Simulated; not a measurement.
# What other settings do to the phonons of SrLiCO3F (built on the sites of a database entry of RbSrCO3F), part 2 of 2

Which inputs matter for the phonons of SrLiCO3F (built on the sites of a database entry of RbSrCO3F), and which break the run?

DFT LDA, scalar-relativistic, plane waves, PAW.

So far. Step 2 (Modes at Γ): Before it was imposed, the acoustic sum rule was missed by 5.7e-5 eV/Å² and the charge sum rule by 0.011 e. Small misses are needed for a sound result but don't prove that mesh and cutoff are converged. The lowest optical mode is imaginary, 280.1i cm⁻¹, so the energy falls along it.

The structure was built from a prototype and need not be the compound's stable phase.

**3. The dispersion**

Stability and thermal properties need the whole zone. Linear response on a 2×2×2 q mesh gives force constants as far as a supercell of that size would, and the tensors from the zone-centre run are typed in so that the long-range dipole term is interpolated apart.

input.yaml reads:

```yaml
crystal:
  lattice:
    - [5.0695735358, 0.0, 0.0]
    - [-2.5347867679, 4.3903794684, 0.0]
    - [0.0, 0.0, 4.482625027]
  atoms:
    - { symbol: Li, position: [0.3333333333, 0.6666666667, 0.0] }
    - { symbol: Sr, position: [0.6666666667, 0.3333333333, 0.5] }
    - { symbol: C, position: [0.0, 0.0, 0.5] }
    - { symbol: O, position: [0.1465790464, 0.2931580929, 0.5] }
    - { symbol: O, position: [0.1465790464, 0.8534209536, 0.5] }
    - { symbol: O, position: [0.7068419071, 0.8534209536, 0.5] }
    - { symbol: F, position: [0.6666666667, 0.3333333333, 0.0] }
kpoints:
  mp_grid: { grid: [6, 6, 4] }
hamiltonian:
  xc: lda
scf:
  occupations: { method: fixed }
output:
  eigenvalues: true
phonons:
  method: dfpt
  qmesh: [2, 2, 2]
  temperatures: { t_max: 1000, t_step: 50 }
  qpath:
    path:
      - [[0.0, 0.0, 0.0], [0.5, 0.0, 0.0], [0.33333333, 0.33333333, 0.0], [0.0, 0.0, 0.0], [0.0, 0.0, 0.5], [0.5, 0.0, 0.5], [0.33333333, 0.33333333, 0.5], [0.0, 0.0, 0.5]]
      - [[0.5, 0.0, 0.5], [0.5, 0.0, 0.0]]
      - [[0.33333333, 0.33333333, 0.5], [0.33333333, 0.33333333, 0.0]]
    npoints: 10
  non_analytic_term:
    high_frequency_dielectric_tensor: [[2.5349, 0.0, 0.0], [0.0, 2.5349, 0.0], [0.0, 0.0, 2.1246]]
    born_effective_charges:
      - { species: Li, tensor: [[1.2696, 0.0, 0.0], [0.0, 1.2696, 0.0], [0.0, 0.0, 1.3251]] }
      - { species: Sr, tensor: [[2.3552, 0.0, 0.0], [0.0, 2.3552, 0.0], [0.0, 0.0, 2.3542]] }
      - { species: C, tensor: [[2.9002, 0.0, 0.0], [0.0, 2.9002, 0.0], [0.0, 0.0, 0.1098]] }
      - { species: O, tensor: [[-1.4776, 0.0, 0.0], [0.0, -2.2949, 0.0], [0.0, 0.0, -0.6206]] }
      - { species: O, tensor: [[-2.0905, 0.3539, 0.0], [0.3539, -1.6819, 0.0], [0.0, 0.0, -0.6206]] }
      - { species: O, tensor: [[-2.0905, -0.3539, 0.0], [-0.3539, -1.6819, 0.0], [0.0, 0.0, -0.6206]] }
      - { species: F, tensor: [[-0.8664, 0.0, 0.0], [0.0, -0.8664, 0.0], [0.0, 0.0, -1.9273]] }
    source: "zone-centre run at this cell"
```

On the command line:

```bash
> dft run input.yaml --threads 8 --pin off --max-ram 14336MiB --backend cpu --events-out ev --progress --plain --runs-dir out
```

Numbers of over 12 decimals in the logs are rounded to 6 here.

The log of the run:

```text
Warning: phonons: the dynamical matrix that this run interpolates holds no multipole term above the dipole-dipole one, and a site of this crystal is no centre of inversion, so its interpolated transverse optical and acoustic branches and sound speeds can stay off near Gamma, and the density of states and the thermodynamics with them. What a run solves at a wave vector of phonons.qpoints, Gamma apart, where the deck admits one, is free of this, and under fd what a larger phonons.supercell samples
[...]
Crystal: 7 atoms, lattice volume = 99.771 Å³
Basis set: ecut = 420 eV, 1977 PW (Γ), exchange–correlation on 72×72×60 points (8 copies of the dense FFT grid, shifted against one another)
Bands: 28, of which v1, the nominal top of the filled ones, is band 21 counted from 1 (20 counted from 0)
Symmetry: 12 space group operations
k-points: 21 of 144 (time reversal used)
[...]
SCF iter   1: F=—  HF=-6354.101473 eV  |F-HF|=—  |Δ(HF+E_count)|=         —  Δρ=1.32e-2  dr2=1.47e-1  ethr=1.77e-3  ⟨swp⟩=5.3  Hψ=2652  notcnv=0  defer=78
[...]
SCF iter  11: F=-6354.054484 eV  HF=-6354.054484 eV  |F-HF|=9.09e-13  |Δ(HF+E_count)|=  1.09e-11  Δρ=4.90e-8  dr2=2.82e-12  ethr=1.00e-12  ⟨swp⟩=15.6  Hψ=4157  notcnv=0
SCF 1 converged in 11 iterations: F = -6354.054484 eV  dr2 = 2.82e-12
[...]
NSCF: frozen V_eff on 21 k-points
[...]
DFPT response loops at q = (0, 0, 0) (fractional): preconditioner auto → none (the input reference at scf.mixing.eps_inf says where Resta's filter doesn't serve); β = 0.50; Broyden in place of MSR1
[...]
SCF converged after 11 iterations
Free energy (F): -6354.054484 eV
[...]
Internal energy: -6354.054484 eV  (E = F + TS)
E sigma→0 (E₀):  -6354.054484 eV
Fermi energy:    3.025433 eV
[...]
--- Band table (eV; the first three rows and the last of 21) ---
  k-point 0: bands = [... 17 lower, 1.6187, 1.8579, 1.8579, 3.0209, 6.4565, 8.0665, 10.2833, 10.2833, ... 3 higher]
  k-point 1: bands = [... 17 lower, 1.5324, 1.8602, 1.8602, 3.0230, 6.9418, 8.2348, 10.3097, 10.3097, ... 3 higher]
  k-point 2: bands = [... 17 lower, 1.4508, 1.8621, 1.8621, 3.0254, 7.1930, 9.3173, 10.0295, 10.4046, ... 3 higher]
  k-point 20: bands = [... 17 lower, 1.2606, 1.2892, 1.4383, 2.2732, 8.6537, 9.7228, 9.9032, 9.9887, ... 3 higher]
--- Phonons (Γ-DFPT): 11 representative perturbations + reference (Σ response iterations 35) ---
  ASR residual: 5.055e-5 → 0.000e0 eV/Å²; symmetrization residual: 1.071e-6 eV/Å²
  ASR residual per site (eV/Å²): 3.39e-6 4.17e-5 1.44e-5 1.44e-5 1.29e-5 1.29e-5 5.06e-5
[...]
--- Phonons (arbitrary-q DFPT): 4 irreducible q on the 2×2×2 mesh ---
  q = [0.0000, 0.0000, 0.0000] (star 1, of the zone-centre solve; hermiticity 3.11e-8, symmetrization 9.47e-10): -280.09 -178.74 -178.74 -78.07 -78.07 -0.00 0.00 0.00 107.41 107.41 148.73 232.71 232.71 276.72 479.86 695.78 695.78 852.73 1066.84 1435.29 1435.29
  q = [0.0000, 0.0000, -0.5000] (star 1, 11 solved perturbations in 357 linear systems a pass and spin channel, the states on 39 of 144 k-point pairs; hermiticity 2.34e-8, symmetrization 5.53e-10): -216.13 -216.13 -61.64 -61.64 -33.20 32.74 32.74 69.97 176.48 176.48 231.17 231.17 259.71 276.71 536.24 695.52 695.52 857.96 1066.72 1425.19 1425.19
[...]
sum rule: each row above includes the acoustic sum rule's correction from the zone centre's row sums; it moved no ω² by more than (0.85 cm⁻¹)²
  mesh force constants: q→R imaginary residual 3.02e-17; ASR residual 5.055e-5 → 0.000e0 eV/Å²; symmetrization residual 2.842e-14 eV/Å²
  interpolated dispersion: 94 rows × 21 modes
  density of states and harmonic sums: on the 14×14×14 q-mesh, interpolated from the force constants of a 2×2×2 supercell (with the dipole–dipole term of supplied tensors)
  largest difference from the sums on the solved wave vectors: F 3.57e-2 eV, S 6.82e-5 and C_V 3.17e-5 eV/K
  zero-point energy: 0.523504 eV/cell   skipped modes (ω ≤ 0): 964, of them read as no rigid motion or as one in doubt: 961 (5.002e0 modes/cell left out, lowest -282.06 cm⁻¹)   left out of the sums: 2.38e-1 of the cell's modes: C_V's classical limit lies that fraction below 3 k_B per atom; for a crystal, a wire or a layer, F and S can be off by more, and a phonons.interpolated_qmesh denser along its periods is the remedy for the sampling
```

Elapsed: 70 s, on 8 threads of Arm Neoverse V2, shared host; peak memory 0.84 GiB.

This step gave:

- sum-rule residual before enforcement: 5.06e-5 eV/Å²
- lowest frequency on the path: -282.1 cm⁻¹
- highest frequency on the path or at a solved wavevector: 1517 cm⁻¹
- lowest mode on the q mesh (acoustic modes at Γ apart): -281.8 cm⁻¹

Frequencies (cm⁻¹) solved at each irreducible wavevector; negative means imaginary. Frequencies by wavevector, by row:

```csv
q in reciprocal lattice units,star,mode 1,mode 2,mode 3,mode 4,mode 19,mode 20,mode 21
0 0 0,1,-280.1,-178.7,-178.7,-78.1,1067,1435,1435
0 0 -0.5,1,-216.1,-216.1,-61.6,-61.6,1067,1425,1425
0 -0.5 0,3,-281.8,-199.6,-132.3,-104.2,1060,1425,1512
0 -0.5 -0.5,3,-242.3,-216.2,-196.6,-137.3,1059,1416,1476
```

Symmetry leaves 4 wavevectors to solve. The lowest mode among them, the acoustic zeros apart, lies at q = (0, -0.5, 0) and is imaginary, 281.8i cm⁻¹, so the energy falls along it.

**4. Test: a supercell key**

The change under test: a supercell key. Against the base run the input also has no typed dielectric and Born tensors, no q mesh and a cap on SCF iterations.

input.yaml, the sections that differ from step 3:

```yaml
scf:
  occupations: { method: fixed }
  max_iter: 60
phonons:
  method: dfpt
  supercell: [2, 2, 2]
# crystal, kpoints, hamiltonian, output: as in step 3
```

The log of the run:

```text
Error: invalid value for `phonons.supercell`: set with method: dfpt — a finite-displacement knob: the key is read under method: fd alone, which displaces atoms in that supercell; dfpt displaces nothing. How far the force constants reach is set under fd by supercell's repeats or qmesh's divisions, and under dfpt by the divisions of qmesh, the mesh of wave vectors that it solves, the costly one; without qmesh dfpt forms no density of states and no thermodynamic sums. Remove supercell
```

Run time: 0.02 s. Hardware: 8 threads; peak memory 0.031 GiB.

The input was rejected at the start.

The program's message: “Error: invalid value for `phonons.supercell`: set with method: dfpt — a finite-displacement knob: the key is read under method: fd alone, which displaces atoms in that supercell; dfpt displaces nothin …”

The fault put into the input: a supercell asked of linear response.

**5. Test: Fermi-Dirac smearing 0.025 eV**

The change under test: Fermi-Dirac smearing 0.025 eV. Smearing changes how the states near the Fermi level or the gap screen a displacement. Against the base run the input also has no typed dielectric and Born tensors.

input.yaml, the sections that differ from step 4:

```yaml
scf:
  occupations: { method: fermi_dirac, width: 0.025 }
phonons:
  method: dfpt
  qmesh: [2, 2, 2]
  temperatures: { t_max: 1000, t_step: 50 }
  qpath:
    path:
      - [[0.0, 0.0, 0.0], [0.5, 0.0, 0.0], [0.33333333, 0.33333333, 0.0], [0.0, 0.0, 0.0], [0.0, 0.0, 0.5], [0.5, 0.0, 0.5], [0.33333333, 0.33333333, 0.5], [0.0, 0.0, 0.5]]
      - [[0.5, 0.0, 0.5], [0.5, 0.0, 0.0]]
      - [[0.33333333, 0.33333333, 0.5], [0.33333333, 0.33333333, 0.0]]
    npoints: 10
# crystal, kpoints, hamiltonian, output: as in step 4
```

The log of the run:

```text
[...]
Crystal: 7 atoms, lattice volume = 99.771 Å³
Basis set: ecut = 420 eV, 1977 PW (Γ), exchange–correlation on 72×72×60 points (8 copies of the dense FFT grid, shifted against one another)
Bands: 28, of which v1, the nominal top of the filled ones, is band 21 counted from 1 (20 counted from 0)
Symmetry: 12 space group operations
k-points: 21 of 144 (time reversal used)
[...]
SCF iter   1: F=—  HF=-6354.100524 eV  |F-HF|=—  |Δ(HF+E_count)|=         —  Δρ=1.32e-2  dr2=1.46e-1  ethr=1.77e-3  ⟨swp⟩=8.4  Hψ=3381  notcnv=0  defer=1
[...]
SCF iter  11: F=-6354.054484 eV  HF=-6354.054484 eV  |F-HF|=1.82e-12  |Δ(HF+E_count)|=  1.82e-11  Δρ=7.08e-8  dr2=3.81e-12  ethr=1.00e-12  ⟨swp⟩=12.0  Hψ=3208  notcnv=0
SCF 1 converged in 11 iterations: F = -6354.054484 eV  dr2 = 3.81e-12
[...]
iter 1 solved again at ethr=1.10e-6 eV; its pass at ethr=3.10e-3 eV (dr2=4.63e-4 eV) is discarded
SCF iter   1: F=—  HF=-6354.054484 eV  |F-HF|=—  |Δ(HF+E_count)|=         —  Δρ=3.33e-6  dr2=5.88e-9  ethr=1.10e-6  ⟨swp⟩=4.0  Hψ=5076  notcnv=0
eigensolver tolerance schedule: the retry pair's looser diagonalisation over-reported the residual by 78670.67 of it (diagonalisation noise at an unbounded share of the residual, at the tolerance the schedule requests for it); recorded, not acted on — ethr = c·dr2/N_el stays at c = 1.0e-1
[...]
SCF iter   2: F=—  HF=-6354.054484 eV  |F-HF|=—  |Δ(HF+E_count)|=   4.32e-7  Δρ=1.84e-6  dr2=1.85e-9  ethr=1.40e-11  ⟨swp⟩=4.7  Hψ=1962  notcnv=0
[...]
SCF iter  10: F=-6354.054484 eV  HF=-6354.054484 eV  |F-HF|=9.09e-13  |Δ(HF+E_count)|=  3.64e-12  Δρ=2.40e-9  dr2=5.98e-15  ethr=1.00e-12  ⟨swp⟩=3.0  Hψ=1416  notcnv=0
SCF 2 converged in 10 iterations: F = -6354.054484 eV  dr2 = 5.98e-15
k-points: 47 of 144 (irreducible under 2 space group operations, time reversal used)
[...]
SCF iter   7: F=-6354.054484 eV  HF=-6354.054484 eV  |F-HF|=6.73e-11  |Δ(HF+E_count)|=  1.36e-11  Δρ=3.46e-7  dr2=8.60e-11  ethr=1.00e-12  ⟨swp⟩=1.9  Hψ=1733  notcnv=0
SCF 3 converged in 7 iterations: F = -6354.054484 eV  dr2 = 8.60e-11
[...]
SCF converged after 11 iterations
Free energy (F): -6354.054484 eV
[...]
Internal energy: -6354.054484 eV  (E = F + TS)
E sigma→0 (E₀):  -6354.054484 eV
Fermi energy:    4.757243 eV
[...]
--- Band table (eV; the first three rows and the last of 21) ---
  k-point 0: bands = [... 17 lower, 1.6187, 1.8579, 1.8579, 3.0209, 6.4565, 8.0665, 10.2833, 10.2833, ... 3 higher]
  k-point 1: bands = [... 17 lower, 1.5324, 1.8602, 1.8602, 3.0230, 6.9418, 8.2348, 10.3097, 10.3097, ... 3 higher]
  k-point 2: bands = [... 17 lower, 1.4508, 1.8621, 1.8621, 3.0254, 7.1930, 9.3173, 10.0295, 10.4046, ... 3 higher]
  k-point 20: bands = [... 17 lower, 1.2606, 1.2892, 1.4383, 2.2732, 8.6537, 9.7228, 9.9032, 9.9887, ... 3 higher]
[...]
ASR residual: 8.471e-5 → 0.000e0 eV/Å²; symmetrization residual: 1.070e-6 eV/Å²
  ASR residual per site (eV/Å²): 2.28e-6 3.45e-5 1.18e-5 3.26e-5 3.17e-5 3.17e-5 8.47e-5
[...]
Unit cell's response to a homogeneous field, on a k mesh of 6×6×4: 2 representative field directions (Σ response iterations 16)
  ε∞ (high-frequency dielectric tensor):
        2.534668     0.000000     0.000000
        0.000000     2.534668     0.000000
        0.000000     0.000000     2.123910
  ε⁰ (static dielectric tensor): not given — the deck does not say what the cell's rigid motions are, and on a molecule in a box or a wire the rigid rotations would enter the sum over the modes at Γ. For a crystal or a slab, whose only rigid motions are the translations, set phonons.rigid_motions: translations.
  Born effective charges Z* (e; rows j = field, columns β = displacement):
    site 0:
         1.27008    0.00000    0.00000
        -0.00000    1.27008    0.00000
         0.00000    0.00000    1.32667
    site 1:
         2.35524    0.00000    0.00000
        -0.00000    2.35524    0.00000
         0.00000    0.00000    2.35248
    site 2:
         2.90042    0.00000    0.00000
        -0.00000    2.90042    0.00000
         0.00000    0.00000    0.11091
    site 3:
        -1.47774    0.00000    0.00000
        -0.00000   -2.29475    0.00000
         0.00000    0.00000   -0.61957
    site 4:
        -2.09050    0.35378    0.00000
         0.35378   -1.68199    0.00000
         0.00000    0.00000   -0.61957
    site 5:
        -2.09050   -0.35378    0.00000
        -0.35378   -1.68199    0.00000
         0.00000    0.00000   -0.61957
    site 6:
        -0.86702    0.00000    0.00000
        -0.00000   -0.86702    0.00000
         0.00000    0.00000   -1.93135
  Z* charge neutrality: 4.934e-5 e pre-enforcement
  k-mesh period / interband length: 17.9 Å / 1.02 Å = 17.57 at k = (0.0000, 0.0000, 0.0000), direct gap 3.436 eV — 14 or more, which is no proof of convergence
  optical modes at Γ without the LO–TO term, one row a degenerate level:
      ω (cm⁻¹)  modes    IR ((D/Å)²/amu)
       -280.09      1             7.0178
       -178.74      2            13.3648
        -78.07      2             0.0000
        107.41      2             3.2403
        148.73      1             0.0016
        232.71      2             7.1842
        276.72      1             0.0000
        479.86      1             5.9600
        695.78      2             1.8552
        852.73      1             0.5427
       1066.84      1             0.0000
       1435.29      2            54.3720
  optical modes at Γ + LO–TO along q̂ = [1.0000, 0.0000, 0.0000]:
      ω (cm⁻¹)  modes    IR ((D/Å)²/amu)
       -280.09      1             7.0178
       -178.74      1             6.6824
        -87.85      1             0.8417
        -78.07      2             0.0000
[...]
optical modes at Γ + LO–TO along q̂ = [0.0000, 1.0000, 0.0000]:
      ω (cm⁻¹)  modes    IR ((D/Å)²/amu)
[...]
optical modes at Γ + LO–TO along q̂ = [0.0000, 0.0000, 1.0000]:
      ω (cm⁻¹)  modes    IR ((D/Å)²/amu)
       -178.74      2            13.3648
       -147.48      1             4.3326
        -78.07      2             0.0000
        107.41      2             3.2403
        148.82      1             0.0045
        232.71      2             7.1842
        276.72      1             0.0000
        550.23      1             8.3265
        695.78      2             1.8552
        856.75      1             0.8584
       1066.84      1             0.0000
       1435.29      2            54.3720
--- Phonons (arbitrary-q DFPT): 4 irreducible q on the 2×2×2 mesh ---
[...]
interpolated dispersion: 94 rows × 21 modes
[...]
```

Wall time 78 s (8 threads); peak memory 0.89 GiB; 9.8 min of CPU time.

Numbers from this step:

```
sum-rule residual before enforcement     : 8.47e-5 eV/Å²
miss of the charge sum rule              : 4.93e-5 e
largest Born charge (third of the trace) : 2.354 e
```

Frequencies (cm⁻¹) solved at each irreducible wavevector; negative means imaginary. Frequencies by wavevector, by row:

(Unchanged from step 3.)

Without the LO-TO term. Patterns of degenerate modes are one choice out of their space. Modes at Γ, with each element's share of the kinetic energy (negative means imaginary):

```csv
mode,frequency (cm⁻¹),symmetry,Li %,Sr %,C %,O %,F %
1,-280.1,A2'',82,1,4,14,0
2,-178.7,E',50,1,0,0,49
3,-178.7,E',50,1,0,0,49
4,-78.1,E'',0,0,0,100,0
5,-78.1,E'',0,0,0,100,0
6,0.0,acoustic,4,50,7,28,11
7,0.0,acoustic,4,50,7,28,11
8,0.0,acoustic,4,50,7,28,11
9,107.4,E',45,7,1,7,40
10,107.4,E',45,7,1,7,40
11,148.7,A2'',14,33,10,37,5
12,232.7,E',1,41,12,46,0
13,232.7,E',1,41,12,46,0
14,276.7,A2',0,0,0,100,0
15,479.9,A2'',0,16,0,0,84
16,695.8,E',0,0,6,94,0
17,695.8,E',0,0,6,94,0
18,852.7,A2'',0,0,79,21,0
19,1066.8,A1',0,0,0,100,0
20,1435.3,E',0,0,74,26,0
21,1435.3,E',0,0,74,26,0
```

With Fermi-Dirac smearing 0.025 eV the modes on the same q mesh, paired by rank, move by less than 0.1 cm⁻¹. The gap is many times the width, so the smearing changes the occupations by next to nothing.

**6. Outcome**

```json
{
 "highest optical mode at the zone centre (no LO-TO term), base": "1435 cm⁻¹",
 "lowest optical zone-centre mode, base": "-280 cm⁻¹",
 "highest optical mode at the zone centre (no LO-TO term), Fermi-Dirac smearing 0.025 eV": "1435 cm⁻¹",
 "lowest optical zone-centre mode, Fermi-Dirac smearing 0.025 eV": "-280 cm⁻¹"
}
```

In words: With a supercell key the run was refused at the start: a supercell asked of linear response. With Fermi-Dirac smearing 0.025 eV the modes on the same q mesh, paired by rank, move by less than 0.1 cm⁻¹. The gap is many times the width, so the smearing changes the occupations by next to nothing. The base run itself has imaginary modes: it ran to its end, but the structure is not a minimum. The q mesh stands for a supercell only 9.0 Å across, so branches between the solved wavevectors are rough. The program warns that the interpolation holds no quadrupole term, so branches close to Γ can be off in this crystal. The starting cell was built on a prototype and not taken from a measurement, so the phase need not exist. These are harmonic frequencies at zero temperature: anharmonic shifts, linewidths and thermal expansion are left out.

[Logs are printed without paths, hosts, clocks, repeated set-up lines and the standing remarks that a program may print on its own settings, such as how far it seeks lower states.]

[Hosts, paths, dates, database ids (printed as entryN), source tags and the programs' standing remarks are cut or masked in the printed files.]
